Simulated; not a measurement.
# Thickness series of a TaN/AlN/TaC junction, part 2 of 7

Wanted: T(E), the conductance and its decay constant for TaN/AlN/TaC. The lower electrode is TaN rock salt(111), the upper one TaC rock salt(111); the barrier is AlN zinc blende(111) (whole bilayers). In the first transport cell, after relaxation, the nearest pair of electrode and barrier is Ta–N at 2.06 Å, along the normal, at the lower face and C–Al at 1.99 Å, along the normal, at the upper one. All share a net of side 3.118 Å, which strains the lower electrode by -0.2 %, the upper one by -1.6 % and the barrier by +0.2 %, against typed lattice constants near PBE's. The first steps treat the bulk electrodes alone.

PBE DFT, plane waves, PAW files (the session's first sound run).

So far. Step 2 (Layer spacing of the electrode, electrode TaN rock …): Little changed from the start: no atom moved by 0.005 Å and no cell edge by 0.1 %.

### Step 3. The strained electrode, electrode TaC rock salt(111)

System of this step: TaC. It takes space group R-3m (No. 166, trigonal). Conventional cell: a = 3.118 Å, b = 3.118 Å, c = 7.845 Å, α = 90.00°, β = 90.00°, γ = 120.00°. Nearest to Ta lie 6 C at 2.22 Å. C has 6 Ta at 2.22 Å nearest. Farther neighbours are not listed.

The electrode is held to the junction's net and relaxed along the normal; its spacing is used for the ideal lead layers.

input.yaml

```yaml
crystal:
  lattice:
    - [3.118, 0.0, 0.0]
    - [-1.559, 2.700267209, 0.0]
    - [0.0, 0.0, 7.8450426378]
  atoms:
    - { symbol: Ta, position: [0.0, 0.0, 0.0] }
    - { symbol: C, position: [0.3333333333, 0.6666666667, 0.1666666667] }
    - { symbol: Ta, position: [0.6666666667, 0.3333333333, 0.3333333333] }
    - { symbol: C, position: [0.0, 0.0, 0.5] }
    - { symbol: Ta, position: [0.3333333333, 0.6666666667, 0.6666666667] }
    - { symbol: C, position: [0.6666666667, 0.3333333333, 0.8333333333] }
kpoints:
  mp_grid: { grid: [12, 12, 4] }
scf:
  occupations: { method: fermi_dirac, width: 0.1 }
  max_iter: 150
hamiltonian:
  xc: pbe
relax:
  f_tol: 0.01
  max_steps: 40
  cell: { fix: [a, b, angles] }
```

The run is started by

```console
$ dft run input.yaml --threads 4 --pin off --max-ram 12288MiB --backend cpu --events-out ev --progress --plain --runs-dir out
```

Numbers of over 12 decimals in the logs are rounded to 6 here.

Output:

```text
[...]
Crystal: 6 atoms, lattice volume = 66.051 Å³
Basis set: ecut = 420 eV, 1275 PW (Γ), exchange–correlation on 48×48×108 points (8 copies of the dense FFT grid, shifted against one another)
Bands: 32, of which v1, the nominal top of the filled ones, is band 26 counted from 1 (25 counted from 0)
Symmetry: 36 space group operations
[...]
k-points: 69 of 576
[...]
SCF iter   1: F=—  HF=-30553.133238 eV  |F-HF|=—  |Δ(HF+E_count)|=         —  Δρ=1.94e-3  dr2=1.66e-3  ethr=1.77e-3  ⟨swp⟩=5.3  Hψ=9016  notcnv=0
[...]
SCF iter   6: F=-30553.133350 eV  HF=-30553.133350 eV  |F-HF|=1.93e-9  |Δ(HF+E_count)|=  6.29e-10  Δρ=3.07e-6  dr2=4.26e-9  ethr=1.96e-10  ⟨swp⟩=4.0  Hψ=6894  notcnv=0
SCF 1 converged in 6 iterations: F = -30553.133350 eV  dr2 = 4.26e-9
[...]
relax step   1: F+E_penalty+E_count = -30553.13335020 eV  Δ(F+E_penalty+E_count) = +0.000e0 eV  max|allowed force component| = 3.687e-27 eV/Å  Δτ_max = 0.0000 Å  P = +6.094 GPa  Ω = 66.051 Å³  fix = [a, b, alpha, beta, gamma]  reactions: a +9.510, b +9.510 GPa  (6 SCF iters, dr2 threshold 1.00e-7 eV, accepted)
Crystal: 6 atoms, lattice volume = 65.887 Å³
[...]
SCF iter   4: F=-30553.133665 eV  HF=-30553.133665 eV  |F-HF|=1.69e-9  |Δ(HF+E_count)|=   4.38e-7  Δρ=7.67e-6  dr2=2.91e-8  ethr=1.18e-9  ⟨swp⟩=4.2  Hψ=7184  notcnv=0
SCF 2 converged in 4 iterations: F = -30553.133665 eV  dr2 = 2.91e-8
relax step   2: F+E_penalty+E_count = -30553.13366476 eV  Δ(F+E_penalty+E_count) = -3.146e-4 eV  max|allowed force component| = 1.543e-26 eV/Å  Δτ_max = 0.0000 Å  P = +6.961 GPa  Ω = 65.887 Å³  energy of the carried Pulay correction = +3.132e-4 eV  fix = [a, b, alpha, beta, gamma]  reactions: a +10.072, b +10.072 GPa  (4 SCF iters, dr2 threshold 6.00e-7 eV, accepted)
Crystal: 6 atoms, lattice volume = 65.969 Å³
[...]
SCF iter   3: F=-30553.133696 eV  HF=-30553.133696 eV  |F-HF|=1.67e-7  |Δ(HF+E_count)|=   8.64e-7  Δρ=2.70e-5  dr2=3.91e-7  ethr=1.18e-9  ⟨swp⟩=4.8  Hψ=7250  notcnv=0
SCF 3 converged in 3 iterations: F = -30553.133696 eV  dr2 = 3.91e-7
relax step   3: F+E_penalty+E_count = -30553.13369568 eV  Δ(F+E_penalty+E_count) = -3.091e-5 eV  max|allowed force component| = 6.738e-27 eV/Å  Δτ_max = 0.0000 Å  P = +6.527 GPa  Ω = 65.969 Å³  energy of the carried Pulay correction = +1.565e-4 eV  fix = [a, b, alpha, beta, gamma]  reactions: a +9.791, b +9.791 GPa  (3 SCF iters, dr2 threshold 6.00e-7 eV, accepted)
[...]
SCF iter   4: F=-30553.133570 eV  HF=-30553.133570 eV  |F-HF|=0.00e0  |Δ(HF+E_count)|=  2.15e-10  Δρ=2.92e-7  dr2=3.09e-11  ethr=1.00e-12  ⟨swp⟩=3.0  Hψ=9206  notcnv=0
SCF 4 converged in 4 iterations: F = -30553.133570 eV  dr2 = 3.09e-11
relax step   4: F+E_penalty+E_count = -30553.13356974 eV  Δ(F+E_penalty+E_count) = +1.259e-4 eV  max|allowed force component| = 1.658e-27 eV/Å  Δτ_max = 0.0000 Å  P = +6.523 GPa  Ω = 65.969 Å³  fix = [a, b, alpha, beta, gamma]  reactions: a +9.789, b +9.789 GPa  stress off target by 7.65e-3 GPa on what of the cell is left free  SCF on the basis re-selected at this cell (its energy is not comparable with the rows above)  (4 SCF iters)
[...]
SCF converged after 4 iterations
Free energy (F): -30553.133570 eV
[...]
Internal energy: -30553.074489 eV  (E = F + TS)
E sigma→0 (E₀):  -30553.104029 eV
Entropy (-TS):   -0.059081 eV (-9.847 meV/atom)
Fermi energy:    20.132992 eV
[...]
--- Stress (GPa, compression-positive) ---
        9.788744       0.000000      -0.000000
       -0.000000       9.788744      -0.000000
       -0.000000      -0.000000      -0.007648
  P = ⅓ Tr σ = 6.5233 GPa (65.233 kbar)
--- Relaxed structure (3 steps of the walk, 3 accepted, 1 SCFs on fresh bases) ---
[...]
cell:  # Å, volume = 65.9690 Å³
    - [3.118000, 0, 0]
    - [-1.559000, 2.700267, 0]
    - [0, 0, 7.835327]
  atoms:
    - { symbol: Ta, position: [0, 0, 0] }
    - { symbol: C, position: [0.333333, 0.666667, 0.166667] }
    - { symbol: Ta, position: [0.666667, 0.333333, 0.333333] }
    - { symbol: C, position: [0, 0, 0.5] }
    - { symbol: Ta, position: [0.333333, 0.666667, 0.666667] }
    - { symbol: C, position: [0.666667, 0.333333, 0.833333] }
```

Wall time 8.3 s (4 threads of Intel Xeon Platinum 8259CL at 2.50GHz (Skylake/Cascade Lake), shared host); peak memory 0.52 GiB; 29 s of CPU time.

Step by step:

```
step  energy less that of the first step (eV)  largest force component (eV/Å)  pressure (GPa)  volume (Å³)
   1                                   0.0000                          0.0000            6.09        66.05
   2                                  -0.0003                          0.0000            6.96        65.89
   3                                  -0.0003                          0.0000            6.53        65.97
  4*                                  -0.0002                          0.0000            6.52        65.97
```

Relaxation steps marked * repeat the geometry before them on a plane-wave basis chosen anew for their cell, so energy and pressure can jump there.

The run keeps the 36 symmetry operations that it works with, so distortions that break them were not tested.

```
conventional cell, symmetrised  before  after  change
                         a (Å)   3.118  3.118  +0.0 %
                         b (Å)   3.118  3.118  +0.0 %
                         c (Å)   7.845  7.835  -0.1 %
              volume (Å³/atom)   11.01  10.99  -0.1 %
```

Final coordinates:

```xyz
6
Lattice="3.1180 0.0000 0.0000 -1.5590 2.7003 0.0000 0.0000 0.0000 7.8353" Properties=species:S:1:pos:R:3 pbc="T T T"
Ta    0.0000    0.0000    0.0000
C     0.0000    1.8002    1.3059
Ta    1.5590    0.9001    2.6118
C     0.0000    0.0000    3.9177
Ta    0.0000    1.8002    5.2236
C     1.5590    0.9001    6.5294
```

This step gave:

```yaml
free_energy: -30553.1336 eV
fermi_energy: 20.13 eV
pressure: 6.523 GPa
```

The cell shrank by 0.1 % in volume.

### Step 4. Relaxing the interfaces

System of this step: TaN/AlN/TaC. The cell holds 14 atoms: 5 N, 4 Ta, 3 Al and 2 C. Its edges and angles: a = 3.118 Å, b = 3.118 Å, c = 33.944 Å, α = 90.0°, β = 90.0°, γ = 120.0°. Vacuum lies along c.

Tunnelling depends exponentially on distance, so the interfaces are relaxed first. A short slab in vacuum serves: only the barrier and the layers next to it are taken over, and later cells can add or drop layers in the barrier's middle. The dipole correction removes the field that unlike faces would set up across the vacuum.

input.yaml

```yaml
crystal:
  lattice:
    - [3.118, 0.0, 0.0]
    - [-1.559, 2.700267209, 0.0]
    - [0.0, 0.0, 33.9438208427]
  atoms:
    - { symbol: "N", position: [0.0, 0.0, 0.2356835442] }
    - { symbol: Ta, position: [0.33333333, 0.66666667, 0.2733358241] }
    - { symbol: "N", position: [0.66666667, 0.33333333, 0.310988104] }
    - { symbol: Ta, position: [0.0, 0.0, 0.3486403838] }
    - { symbol: "N", position: [0.0, 0.0, 0.4211130737] }
    - { symbol: Al, position: [0.33333333, 0.66666667, 0.4397946372] }
    - { symbol: "N", position: [0.33333333, 0.66666667, 0.4958393276] }
    - { symbol: Al, position: [0.66666667, 0.33333333, 0.5145208911] }
    - { symbol: "N", position: [0.66666667, 0.33333333, 0.5705655816] }
    - { symbol: Al, position: [0.0, 0.0, 0.5892471451] }
    - { symbol: C, position: [0.0, 0.0, 0.64875724] }
    - { symbol: Ta, position: [0.33333333, 0.66666667, 0.6872769786] }
    - { symbol: C, position: [0.66666667, 0.33333333, 0.7257967172] }
    - { symbol: Ta, position: [0.0, 0.0, 0.7643164558] }
kpoints:
  mp_grid: { grid: [8, 8, 1] }
scf:
  occupations: { method: fermi_dirac, width: 0.1 }
  max_iter: 150
hamiltonian:
  xc: pbe
efield:
  axis: 3
  dipole_correction: true
relax:
  f_tol: 0.04
  max_steps: 60
output:
  forces: true
```

Output:

```text
[...]
Crystal: 14 atoms, lattice volume = 285.788 Å³
Basis set: ecut = 420 eV, 5549 PW (Γ), exchange–correlation on 48×48×480 points (8 copies of the dense FFT grid, shifted against one another)
Bands: 61, of which v1, the nominal top of the filled ones, is band 47 counted from 1 (46 counted from 0)
Symmetry: 6 space group operations
[...]
k-points: 10 of 64 (time reversal used)
[...]
SCF iter   1: F=—  HF=-43771.354052 eV  |F-HF|=—  |Δ(HF+E_count)|=         —  Δρ=1.31e-2  dr2=3.28e1  ethr=1.77e-3  p=0.054 e·Å  D=3.41e-2 V/Å  ΔV_dip=-1.16 eV  dr2_dipole=3.15e1  V_vac-E_F(+/−)=5.76/6.92 eV  ⟨swp⟩=8.4  Hψ=3072  notcnv=0  defer=5
efield: sawtooth ramp at fractional position 0.9500 (placed from the atoms, in the widest stretch of the axis that holds none; the zero of the levels goes with the place), width 0.1000; the density the first Hamiltonian is built on has a dipole p = 0.054 e·Å; the dipole correction subtracts the counter field D = 3.41e-2 V/Å, which shifts the + side's vacuum level by -1.16 eV against the − side's; the planar-averaged density in the ramp window peaks in size at 1.2e-4 e/Å³
[...]
SCF iter   2: F=—  HF=-43771.220292 eV  |F-HF|=—  |Δ(HF+E_count)|=   1.34e-1  Δρ=1.34e-2  dr2=1.02e1  ethr=1.77e-3  p=0.153 e·Å  D=9.70e-2 V/Å  ΔV_dip=-3.29 eV  dr2_dipole=9.42e0  V_vac-E_F(+/−)=4.90/8.19 eV  ⟨swp⟩=2.9  Hψ=954  notcnv=0  defer=18
[...]
SCF iter   7: F=-43771.064839 eV  HF=-43771.064855 eV  |F-HF|=1.56e-5  |Δ(HF+E_count)|=   2.70e-5  Δρ=4.26e-5  dr2=2.59e-5  ethr=4.26e-8  p=0.130 e·Å  D=8.23e-2 V/Å  ΔV_dip=-2.79 eV  dr2_dipole=4.07e-7  V_vac-E_F(+/−)=4.84/7.63 eV  ⟨swp⟩=4.6  Hψ=2691  notcnv=0
SCF 1 converged in 7 iterations: F = -43771.064839 eV  dr2 = 2.59e-5
[...]
relax step   1: F+E_penalty+E_count = -43771.06483895 eV  Δ(F+E_penalty+E_count) = +0.000e0 eV  max|allowed force component| = 4.997e0 eV/Å  Δτ_max = 0.0000 Å  (7 SCF iters, dr2 threshold 4.00e-5 eV, accepted)
[...]
SCF iter   1: F=—  HF=-43772.956992 eV  |F-HF|=—  |Δ(HF+E_count)|=         —  Δρ=1.66e-2  dr2=1.04e1  ethr=3.10e-3  p=0.130 e·Å  D=8.23e-2 V/Å  ΔV_dip=-2.79 eV  dr2_dipole=9.19e0  V_vac-E_F(+/−)=4.74/7.54 eV  ⟨swp⟩=5.6  Hψ=1683  notcnv=0  defer=12
efield: sawtooth ramp at fractional position 0.9500 (handed on by an earlier solve), width 0.1000; the density the first Hamiltonian is built on has a dipole p = 0.130 e·Å; the dipole correction subtracts the counter field D = 8.23e-2 V/Å, which shifts the + side's vacuum level by -2.79 eV against the − side's; the planar-averaged density in the ramp window peaks in size at 1.2e-5 e/Å³
[...]
SCF iter   2: F=—  HF=-43772.886628 eV  |F-HF|=—  |Δ(HF+E_count)|=   7.04e-2  Δρ=1.79e-2  dr2=6.43e0  ethr=3.10e-3  p=0.001 e·Å  D=8.64e-4 V/Å  ΔV_dip=-0.03 eV  dr2_dipole=5.40e0  V_vac-E_F(+/−)=4.84/4.87 eV  ⟨swp⟩=3.4  Hψ=1223  notcnv=0  defer=19
[...]
SCF iter   8: F=-43772.592859 eV  HF=-43772.592864 eV  |F-HF|=4.54e-6  |Δ(HF+E_count)|=   3.03e-7  Δρ=2.54e-5  dr2=6.04e-6  ethr=1.06e-7  p=0.048 e·Å  D=3.05e-2 V/Å  ΔV_dip=-1.04 eV  dr2_dipole=1.34e-9  V_vac-E_F(+/−)=4.85/5.89 eV  ⟨swp⟩=3.9  Hψ=2144  notcnv=0
SCF 2 converged in 8 iterations: F = -43772.592859 eV  dr2 = 6.04e-6
relax step   2: F+E_penalty+E_count = -43772.59285928 eV  Δ(F+E_penalty+E_count) = -1.528e0 eV  max|allowed force component| = 1.592e0 eV/Å  Δτ_max = 0.1944 Å  (8 SCF iters, dr2 threshold 1.00e-4 eV, accepted)
[...]
SCF iter   7: F=-43773.016963 eV  HF=-43773.017000 eV  |F-HF|=3.76e-5  |Δ(HF+E_count)|=   7.18e-6  Δρ=5.59e-5  dr2=3.26e-5  ethr=1.06e-7  p=0.023 e·Å  D=1.45e-2 V/Å  ΔV_dip=-0.49 eV  dr2_dipole=9.78e-6  V_vac-E_F(+/−)=4.95/5.45 eV  ⟨swp⟩=3.9  Hψ=2594  notcnv=0
SCF 3 converged in 7 iterations: F = -43773.016963 eV  dr2 = 3.26e-5
relax step   3: F+E_penalty+E_count = -43773.01696290 eV  Δ(F+E_penalty+E_count) = -4.241e-1 eV  max|allowed force component| = 5.232e-1 eV/Å  Δτ_max = 0.1945 Å  (7 SCF iters, dr2 threshold 1.00e-4 eV, accepted)
[...]
relax step   4: F+E_penalty+E_count = -43773.12214026 eV  Δ(F+E_penalty+E_count) = -1.052e-1 eV  max|allowed force component| = 5.397e-1 eV/Å  Δτ_max = 0.2000 Å  (8 SCF iters, dr2 threshold 2.78e-5 eV, accepted)
[...]
relax step   5: F+E_penalty+E_count = -43773.14030838 eV  Δ(F+E_penalty+E_count) = -1.817e-2 eV  max|allowed force component| = 1.210e-1 eV/Å  Δτ_max = 0.0244 Å  (5 SCF iters, dr2 threshold 3.15e-5 eV, accepted)
SCF iter   1: F=—  HF=-43773.141864 eV  |F-HF|=—  |Δ(HF+E_count)|=         —  Δρ=5.02e-4  dr2=1.22e-2  ethr=4.41e-5  p=0.034 e·Å  D=2.13e-2 V/Å  ΔV_dip=-0.72 eV  dr2_dipole=1.07e-2  V_vac-E_F(+/−)=4.94/5.67 eV  ⟨swp⟩=2.0  Hψ=881  notcnv=0  defer=12
[...]
SCF iter   8: F=-43773.141085 eV  HF=-43773.141085 eV  |F-HF|=5.94e-9  |Δ(HF+E_count)|=   9.31e-8  Δρ=1.40e-6  dr2=1.38e-8  ethr=1.06e-10  p=0.033 e·Å  D=2.07e-2 V/Å  ΔV_dip=-0.70 eV  dr2_dipole=3.30e-9  V_vac-E_F(+/−)=4.95/5.65 eV  ⟨swp⟩=4.1  Hψ=1773  notcnv=0
SCF 6 converged in 8 iterations: F = -43773.141085 eV  dr2 = 1.38e-8
relax step   6: F+E_penalty+E_count = -43773.14108524 eV  Δ(F+E_penalty+E_count) = -7.769e-4 eV  max|allowed force component| = 3.709e-2 eV/Å  Δτ_max = 0.0068 Å  (8 SCF iters, accepted)
SCF converged after 8 iterations
Free energy (F): -43773.141085 eV
[...]
Internal energy: -43772.928187 eV  (E = F + TS)
E sigma→0 (E₀):  -43773.034636 eV
Entropy (-TS):   -0.212899 eV (-15.207 meV/atom)
Fermi energy:    5.499624 eV
Dipole field:    D = 0.020596 V/Å  (p = 0.032529 e·Å, saw-weighted, corrected)
Work function:   Φ+ = 4.9467 eV   Φ− = 5.6458 eV
Levels:          The Fermi level and band energies are counted from a zero that moves with the ramp; work functions are not
[...]
--- Forces (eV/Å), atoms counted from 1 ---
  atom   1  N      0.00000000     0.00000000     0.00533314
  atom   2  Ta     0.00000000     0.00000000     0.00157240
  atom   3  N      0.00000000    -0.00000000    -0.01395629
  atom   4  Ta     0.00000000     0.00000000     0.03053633
  atom   5  N     -0.00000000    -0.00000000    -0.03708525
  atom   6  Al     0.00000000     0.00000000     0.02276093
  atom   7  N     -0.00000000    -0.00000000    -0.01100443
  atom   8  Al     0.00000000     0.00000000    -0.00308640
  atom   9  N      0.00000000    -0.00000000     0.02816887
  atom  10  Al     0.00000000     0.00000000    -0.00280749
  atom  11  C     -0.00000000    -0.00000000    -0.02586173
  atom  12  Ta     0.00000000     0.00000000     0.00807467
  atom  13  C      0.00000000    -0.00000000    -0.00466159
  atom  14  Ta     0.00000000     0.00000000     0.00202453
  max |Σ_I F_I| component: 7.69e-6 eV/Å
--- Relaxed structure (6 steps of the walk, 6 accepted, 0 SCFs on fresh bases) ---
  F+E_penalty+E_count = -43773.14108524 eV   max|allowed force component| = 3.709e-2 eV/Å
  atoms:
    - { symbol: N, position: [1.3625891786313018e-17, 0, 0.252594] }
    - { symbol: Ta, position: [0.333333, 0.666667, 0.279536] }
    - { symbol: N, position: [0.666667, 0.333333, 0.318730] }
    - { symbol: Ta, position: [8.223548046164175e-18, 0, 0.358846] }
    - { symbol: N, position: [-1.3394657142822273e-18, 0, 0.419451] }
    - { symbol: Al, position: [0.333333, 0.666667, 0.437321] }
    - { symbol: N, position: [0.333333, 0.666667, 0.493086] }
    - { symbol: Al, position: [0.666667, 0.333333, 0.512355] }
    - { symbol: N, position: [0.666667, 0.333333, 0.567940] }
    - { symbol: Al, position: [-1.5496250016603043e-18, 0, 0.587324] }
    - { symbol: C, position: [-2.2859939772911954e-18, 0, 0.645920] }
    - { symbol: Ta, position: [0.333333, 0.666667, 0.677762] }
    - { symbol: C, position: [0.666667, 0.333333, 0.720771] }
    - { symbol: Ta, position: [-8.120826418215099e-18, 0, 0.754238] }
```

Elapsed: 27 s, on 4 threads; peak memory 0.82 GiB; 98 s of CPU time.

Relaxation path:

```
step  energy less that of the first step (eV)  largest force component (eV/Å)
   1                                   0.0000                          4.9971
   2                                  -1.5280                          1.5920
   3                                  -1.9521                          0.5232
   4                                  -2.0573                          0.5397
   5                                  -2.0755                          0.1210
   6                                  -2.0762                          0.0371
```

Forces are held to the 6 operations that the run works with; a distortion that breaks them can't arise in this run.

The atoms that moved most (Å):

```
atom     dx     dy      dz  length
  N1  0.000  0.000   0.574   0.574
 Ta4  0.000  0.000   0.346   0.346
Ta14  0.000  0.000  -0.342   0.342
Ta12  0.000  0.000  -0.323   0.323
  N3  0.000  0.000   0.263   0.263
 Ta2  0.000  0.000   0.210   0.210
 C13  0.000  0.000  -0.171   0.171
 C11  0.000  0.000  -0.096   0.096
```

This step gave:

| Item | Value |
| --- | --- |
| free energy | -43773.1411 eV |
| Fermi energy | 5.500 eV |
| work function, upper face | 4.947 eV |
| work function, lower face | 5.646 eV |
| dipole moment | 0.03253 e·Å |
| dipole field | 0.02060 V/Å |

The largest force component on a free atom ends at 0.037 eV/Å. The work functions of the outer faces are 5.65 and 4.95 eV.

(Part 2 of 7 ends here.)

[Logs are printed without paths, hosts, clocks, repeated set-up lines and the standing remarks that a program may print on its own settings, such as how far it seeks lower states.]

[Hosts, paths, dates, database ids (printed as entryN), source tags and the programs' standing remarks are cut or masked in the printed files.]
